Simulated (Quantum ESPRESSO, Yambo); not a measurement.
# A GW chain in Yambo: MoS2 (2H monolayer), part 3 of 3

Wanted: ground state, empty states, screening and self-energy for MoS2 (2H monolayer).

Quantum ESPRESSO 7.5 and Yambo 5.3.0; PBE and many-body steps on it, plane waves. Known limits of the many-body steps: not at the basis limit; no spin-orbit coupling.

So far. Step 4 (Bands along the symmetry lines): The gap is 1.657 eV, as in the run before at this level. Step 5 (Empty states on the mesh, 6×6×1 mesh, 65 bands): On this mesh the gap is 1.657 eV.

**7. Screening and self-energy, 6×6×1 mesh, 65 bands, screening to 95.2 eV**

Now the one-shot GW correction: screening in the RPA, then the self-energy of the levels asked for.

This step: G0W0 on PBE, plane waves, norm-conserving pseudopotentials.

Input file gw1.in:

```
HF_and_locXC
gw0
dyson
ppa
em1d
rim_cut
rim_w
RandQpts= 3000000
RandGvec= 100 RL
CUTGeo= "slab z"
RandGvecW= 9 RL
EXXRLvcs= 72 Ry
VXCRLvcs= 288 Ry
Chimod= "HARTREE"
% BndsRnXp
 1 | 65 |
%
NGsBlkXp= 7 Ry
% LongDrXp
 1 | 1 | 0 |
%
% GbndRnge
 1 | 65 |
%
DysSolver= "n"
ExtendOut
PPAPntXp= 27.21138 eV
% QPkrange
 1 | 1 | 12 | 15 |
 7 | 7 | 12 | 15 |
%
```

Command:

```
> OMP_NUM_THREADS=2 mpirun -n 4 yambo -F gw1.in -J gw1 -C gw1 > gw1.log
```

What it wrote:

```text
 Yambo, version 5.3.0

 [02] CORE Variables Setup
 =========================

  [... cell, symmetries and grids as in the set-up ...]

  [02.05] Energies & Occupations
  ==============================

  [X] === General ===
  [X] Electronic Temperature                        :  0.000000  0.000000 [eV K]
  [X] Bosonic    Temperature                        :  0.000000  0.000000 [eV K]
  [X] Finite Temperature mode                       : no
  [X] El. density                                   :  0.18495E+24 [cm-3]
  [X] Fermi Level                                   :  0.265298 [eV]

  [X] === Gaps and Widths ===
  [X] Conduction Band Min                           :  1.657324 [eV]
  [X] Valence Band Max                              :  0.000000 [eV]
  [X] Filled Bands                                  :  13
  [X] Empty Bands                                   :   14   65
  [X] Direct Gap                                    :  1.675645 [eV]
  [X] Direct Gap localized at k                     :   7
  [X] Indirect Gap                                  :  1.657324 [eV]
  [X] Indirect Gap between kpts                     :   1   7
  [X] Last valence band width                       :  0.962497 [eV]
  [X] 1st conduction band width                     :  1.095037 [eV]

 [03] Transferred momenta grid and indexing
 ==========================================

 IBZ Q-points                                      :   7
 BZ  Q-points                                      :   36

 K/Q-points units:
 rlu = crystal or reduced units; cc = cartesian coordinates; iku = interal k-units

 Q [1]          [rlu]:  0.000000  0.000000  0.000000
 Q [2]          [rlu]: -0.13403E-16  0.16667       0.0000
 Q [3]          [rlu]: -0.26805E-16  0.33333       0.0000
 Q [4]          [rlu]:  0.40208E-16 -0.50000       0.0000
 Q [5]          [rlu]:  0.166667  0.166667  0.000000
 Q [6]          [rlu]:  0.166667  0.333333  0.000000
 Q [7]          [rlu]:  0.333333  0.333333  0.000000

 [04] Coloumb potential Random Integration (RIM)
 ===============================================

 Performing RIM of v_slab

  [04.01] RIM initialization
  ==========================

  * Diagonal components only detected *

  8 x (sBL volume)        :  0.058105 [a.u.]
  sBZ random points       :  3000000
  Points outside the sBZ  :  24000829
  RL volume               :  0.261470 [a.u.]
  Integrated volume       :  0.261461 [a.u.]

  [04.02] RIM integrals
  =====================

  Gamma point sphere radius             :  0.047170 [a.u.]
  Points outside the sphere             :  2398884
  [Int_sBZ(q=0) 1/q^2]*(Vol_sBZ)^(-1/3) =:  7.613553
                                 should be <:  7.795600

  Summary of Coulomb integrals for non-metallic bands |Q|[au] RIM/Bare

  Q [1] 0.100000E-4 0.976648 * Q [2] 0.200893 1.066528
  Q [5] 0.347956 1.040626 * Q [3] 0.401785 1.032674
  Q [6] 0.531512 1.019833 * Q [4] 0.602678 1.015592
  Q [7] 0.695913 1.011635
  Non-periodic chartesian directions : none
  Optical renormalization            :  30.23562 [au]
  Polarizability dimension           : length

 [05] Coloumb potential CutOffslab
 =================================

 Cut directionsZ
 Slab Cutoff:Z
 Symmetry test passed : yes

 [06] Dipoles
 ============

  [06.01] Setup: observables and procedures
  =========================================

  [WARNING] [x,Vnl] slows the Dipoles computation. To neglect it rename the ns.kb_pp file

 [07] Dynamic Dielectric Matrix (PPA)
 ====================================

 [WR./gw1//ndb.pp]---------------------------------------------------------------
  Brillouin Zone Q/K grids (IBZ/BZ)                :    7   36    7   36
  RL vectors                                       :  12105 [WF]
  Coulomb cutoff potential                         : slab z
  Electronic Temperature                           :  0.000000 [K]
  Bosonic    Temperature                           :  0.000000 [K]
  PPA    diel. fun.  energies                      : Perdew, Burke & Ernzerhof(X)+Perdew, Burke & Ernzerhof(C)
  wavefunctions                                    : Perdew, Burke & Ernzerhof(X)+Perdew, Burke & Ernzerhof(C)
  Global Gauge                                     : length
  X matrix size                                    :   331
  X band range                                     :    1   65
  X e/h energy range                               : -1.000000 -1.000000 [eV]
  X Time ordering                                  : R
  X Hxc Kernel                                     : HARTREE
  X Drude frequency                                :  0.000000  0.000000
  X poles                                          :  100.0000 [o/o]
  RL vectors in the sum                            :  12105
  [r,Vnl] included                                 : yes
  Field direction                                  :  0.707107E-5  0.707107E-5   0.00000
  BZ energy Double Grid                            : no
  BZ energy DbGd points                            : 0
  BZ Q point size factor                           : -1.000000
  X Optical Averaged directions                    : none

 [08] Local Exchange-Correlation + Non-Local Fock
 ================================================

 [VXC] Plane waves :   78259
 [EXS] Plane waves :   9759

 QP @ state[ 1 ] K range:  1  1
 QP @ state[ 1 ] b range:  12  15
 QP @ state[ 2 ] K range:   7   7
 QP @ state[ 2 ] b range:  12  15

 [xc] Functional : Perdew, Burke & Ernzerhof(X)+Perdew, Burke & Ernzerhof(C)
 [xc] LIBXC used to calculate xc functional
  PP Number of Atomic Species                      :  2
  NLCC RL compoments                               :   78259
  PP Number of Atomic Species                      :  2
  NLCC RL compoments                               :   78259

 [xc] E_xc :  -12.42142 [Ha]
      E_xc :  -24.84285 [Ry]

  Local XC kind (lXC) : Perdew, Burke & Ernzerhof(X)+Perdew, Burke & Ernzerhof(C)
  Non-Local XC kind (nlXC) : Hartree-Fock

  Corrections @ K [1] :  [eV]
 <12|nlXC|12> = -17.83048 -0.34012E-17 <12|lXC|12> = -16.07671  0.37763E-15
 <13|nlXC|13> = -16.33797 -0.90770E-17 <13|lXC|13> = -15.34936  0.18882E-15
 <14|nlXC|14> = -11.15461  0.12606E-17 <14|lXC|14> = -15.61704  0.18882E-15
 <15|nlXC|15> = -11.15459  0.46214E-18 <15|lXC|15> = -15.61703 -0.18882E-15

  Corrections @ K [7] :  [eV]
 <12|nlXC|12> = -17.62197 -0.39201E-17 <12|lXC|12> = -14.49070  0.53105E-16
 <13|nlXC|13> = -16.85910 -0.12883E-16 <13|lXC|13> = -16.36294 -0.14161E-15
 <14|nlXC|14> = -13.44915  0.10791E-17 <14|lXC|14> = -17.57916  0.94408E-16
 <15|nlXC|15> = -10.37564  0.23277E-17 <15|lXC|15> = -15.33095 -0.18882E-15

  [08.01] Hartree-Fock occupations report
  =======================================

  [Hartree-Fock] === General ===
  [Hartree-Fock] Electronic Temperature             :  0.000000  0.000000 [eV K]
  [Hartree-Fock] Bosonic    Temperature             :  0.000000  0.000000 [eV K]
  [Hartree-Fock] Finite Temperature mode            : no
  [Hartree-Fock] El. density                        :  0.18495E+24 [cm-3]
  [Hartree-Fock] Fermi Level                        :  0.265298 [eV]

  [Hartree-Fock] === Gaps and Widths ===
  [Hartree-Fock] Conduction Band Min                :  1.934129 [eV]
  [Hartree-Fock] Valence Band Max                   : -0.286826 [eV]
  [Hartree-Fock] Filled Bands                       :  13
  [Hartree-Fock] Empty Bands                        :   14   65
  [Hartree-Fock] Direct Gap                         :  2.581975 [eV]
  [Hartree-Fock] Direct Gap localized at k          :  2
  [Hartree-Fock] Indirect Gap                       :  2.220955 [eV]
  [Hartree-Fock] Indirect Gap between kpts          :   2   5
  [Hartree-Fock] Last valence band width            :  0.701788 [eV]
  [Hartree-Fock] 1st conduction band width          :  5.280664 [eV]

 [09] Dyson equation: Newton solver
 ==================================

  [09.01] RIM-W interpolation
  ===========================

  [WARNING] RIM-W works only for 2D semiconductors with slab cutoff
  Found compatible q grid: 2D
  q_min[ 1 ]:  0.16667      0.71655E-12   0.0000     [rlu]
   0.166667  0.083333  0.000000 [iku]
  q_min[ 2 ]:  0.13403E-16  0.16667       0.0000     [rlu]
  -0.12084E-10  0.16667       0.0000     [iku]
  G-vectors :   9
  G-vectors loaded:   65
  Number of interpolated frequencies:  2

  Evaluating coefficients q = 0
  Evaluating coefficients q = 0

  [09.02] RIM-W integrals
  =======================

  8 x (sBL volume)        :  0.058105 [a.u.]
  sBZ random points       :  3000000
  Points outside the sBZ  :  24000829
  RL volume               :  0.261470 [a.u.]
  Integrated volume       :  0.261461 [a.u.]

  [09.03] RIM integrals
  =====================

  Comparison between head Wc = W - v averages: < Wc > [au] RIM-W/RIM

   < -Wc [Q = 1] > 0.422543E-1 0.612326E-4 * < -Wc [Q = 2] > 0.005301 0.005085
   < -Wc [Q = 3] > 0.913639E-3 0.895047E-3 * < -Wc [Q = 4] > 0.306565E-3 0.303279E-3
   < -Wc [Q = 5] > 0.001334 0.001300 * < -Wc [Q = 6] > 0.434300E-3 0.429264E-3
   < -Wc [Q = 7] > 0.206103E-3 0.204734E-3

  Comparison between head Wc = W - v averages: < Wc > [au] RIM-W/RIM

   < -Wc [G = 1,G`=0] > 0.422543E-1 0.612326E-4 * < -Wc [G = 2,G`=0] >-0.002935 0.000000
   < -Wc [G = 3,G`=0] >-0.002935 0.000000 * < -Wc [G = 4,G`=0] > 0.521272E-4  0.00000
   < -Wc [G = 5,G`=0] > 0.521272E-4  0.00000 * < -Wc [G = 6,G`=0] > 0.166930E-3  0.00000
   < -Wc [G = 7,G`=0] > 0.166930E-3  0.00000 * < -Wc [G = 8,G`=0] >-0.399452E-4  0.00000
   < -Wc [G = 9,G`=0] >-0.399452E-4  0.00000

 [10] G0W0 (W PPA)
 =================

 [  GW  ] Bands range     :    1   65
 [GW/PPA] G damping       :  0.100000 [eV]

 QP @ state[ 1 ] K range:  1  1
 QP @ state[ 1 ] b range:  12  15
 QP @ state[ 2 ] K range:   7   7
 QP @ state[ 2 ] b range:  12  15

  Sc/G bands                                       :    1   65
  Sc/G damping                                     :  0.100000 ev
  Sc bands terminator                              : no
  Sx RL components                                 :   9759

  QP @ state[ 1 ] K range                          :  1  1
  QP @ state[ 1 ] b range                          :  12  15
  QP @ state[ 2 ] K range                          :   7   7
  QP @ state[ 2 ] b range                          :  12  15
  GF energies kind                                 : Perdew, Burke & Ernzerhof(X)+Perdew, Burke & Ernzerhof(C)
  GF WF`s kind                                     : Perdew, Burke & Ernzerhof(X)+Perdew, Burke & Ernzerhof(C)
  Xs energies kind                                 : Perdew, Burke & Ernzerhof(X)+Perdew, Burke & Ernzerhof(C)
  Xs WF`s kind                                     : Perdew, Burke & Ernzerhof(X)+Perdew, Burke & Ernzerhof(C)

 [14] Game Over & Game summary
```

Numbers from this step:

* G0W0 gap on the points computed: 2.589 eV
* starting gap on the mesh: 1.657 eV
* k of the valence top: 0.3333, 0.3333, 0
* k of the conduction bottom: 0.3333, 0.3333, 0
* least direct G0W0 gap on the computed points: 2.589 eV
* Z at the valence top: 0.7384
* Z at the conduction bottom: 0.7343

The gap on the mesh goes from 1.66 eV to 2.59 eV, a correction of +0.93 eV.

Limits: finite bands, cutoff and mesh; no spin-orbit coupling. v1 is the top filled band, c1 the lowest empty one. Levels before and after the correction, in eV, zero at the valence-band top of each column:

```csv
,conduction bottom,valence top
Kohn-Sham,1.66,0.00
G0W0,2.59,0.00
```

```csv
,level,energy (eV)
Kohn-Sham,(0.333 0.333 0) v2,-2.145
Kohn-Sham,(0.333 0.333 0) v1,-0.018
Kohn-Sham,(0.333 0.333 0) c1,1.657
Kohn-Sham,(0.333 0.333 0) c2,3.058
G0W0,(0.333 0.333 0) v2,-2.683
G0W0,(0.333 0.333 0) v1,0.000
G0W0,(0.333 0.333 0) c1,2.589
G0W0,(0.333 0.333 0) c2,3.911
```

**8. Where the time went**

Times are wall times on the hardware named with each run, good to a factor of about two.

```csv
step,time,memory (GiB)
relaxation,1.8 min,1.4
ground state,11 s,0.89
bands along the symmetry lines,4.9 s,0.68
empty states on the mesh,6.8 s,0.64
```

**9. Summary of results**

| Property | Result |
| --- | --- |
| PBE gap | 1.66 eV, indirect (only 18 meV under the direct gap) |
| G0W0 gap on the mesh | 2.59 eV |
| GW settings | 6×6×1 mesh, 65 bands, screening to 95.2 eV, Godby-Needs plasmon pole |
| known limits | not at the basis limit; no spin-orbit coupling |

What this shows: G0W0 moves the gap on the mesh from 1.66 eV to 2.59 eV (+0.93 eV), with Z of 0.74 and 0.73 at the edges. Only 2 of the mesh's irreducible points were corrected, so a valley elsewhere could overtake. The dearest step here is «relaxation». Against experiment, by G0W0@PBE: the direct gap of 2.59 eV lies +0.43 eV from the measured 2.161 ± 0.003 eV (electronic, 4 K, encapsulated, 2019); the gap of 2.59 eV lies +0.41 eV from the measured 2.18 ± 0.005 eV (electronic, 5 K, hBN-encapsulated, 2020); the direct gap of 2.59 eV lies +0.68 eV from the measured 1.91 eV (exciton, 300 K, on SiO2/Si, 2023); the direct gap of 2.59 eV lies +0.78 eV from the measured 1.81 eV (exciton, 300 K, 2016); the gap of 2.59 eV lies +0.59 eV from the measured 2 eV (electronic, 300 K, on HOPG, 2018). An exciton line or allowed optical edge lies below the quasiparticle gap by the binding energy; a forbidden edge can push the onset above it. The computed sheet is free-standing; a substrate or cover screens it further and lowers both gap and binding, while the exciton line moves little. The calculation has static nuclei and no excitons; a measured gap holds zero-point and thermal motion, which mostly lowers it. Bands and cutoff are finite, so the gap is not at the basis limit. The miss can reach some tenths of an eV and take either sign; the mesh is an error of its own. In the G0W0 run levels were corrected at 2 k points alone, so a gap called «on the mesh» is the least over those, and an edge elsewhere would be missed. The many-body steps are scalar-relativistic: spin-orbit coupling is not in them.

[Paths, hosts, dates, memory and timing lines, banners, echoed tables and standing remarks are left out of the program output.]

[Logs are printed without paths, hosts, clocks, repeated set-up lines and the standing remarks that a program may print on its own settings, such as how far it seeks lower states.]

[Runs of the session that timed out or met a known fault of the program may be left out.]

[Hosts, paths, dates, database ids (printed as entryN), source tags and the programs' standing remarks are cut or masked in the printed files.]
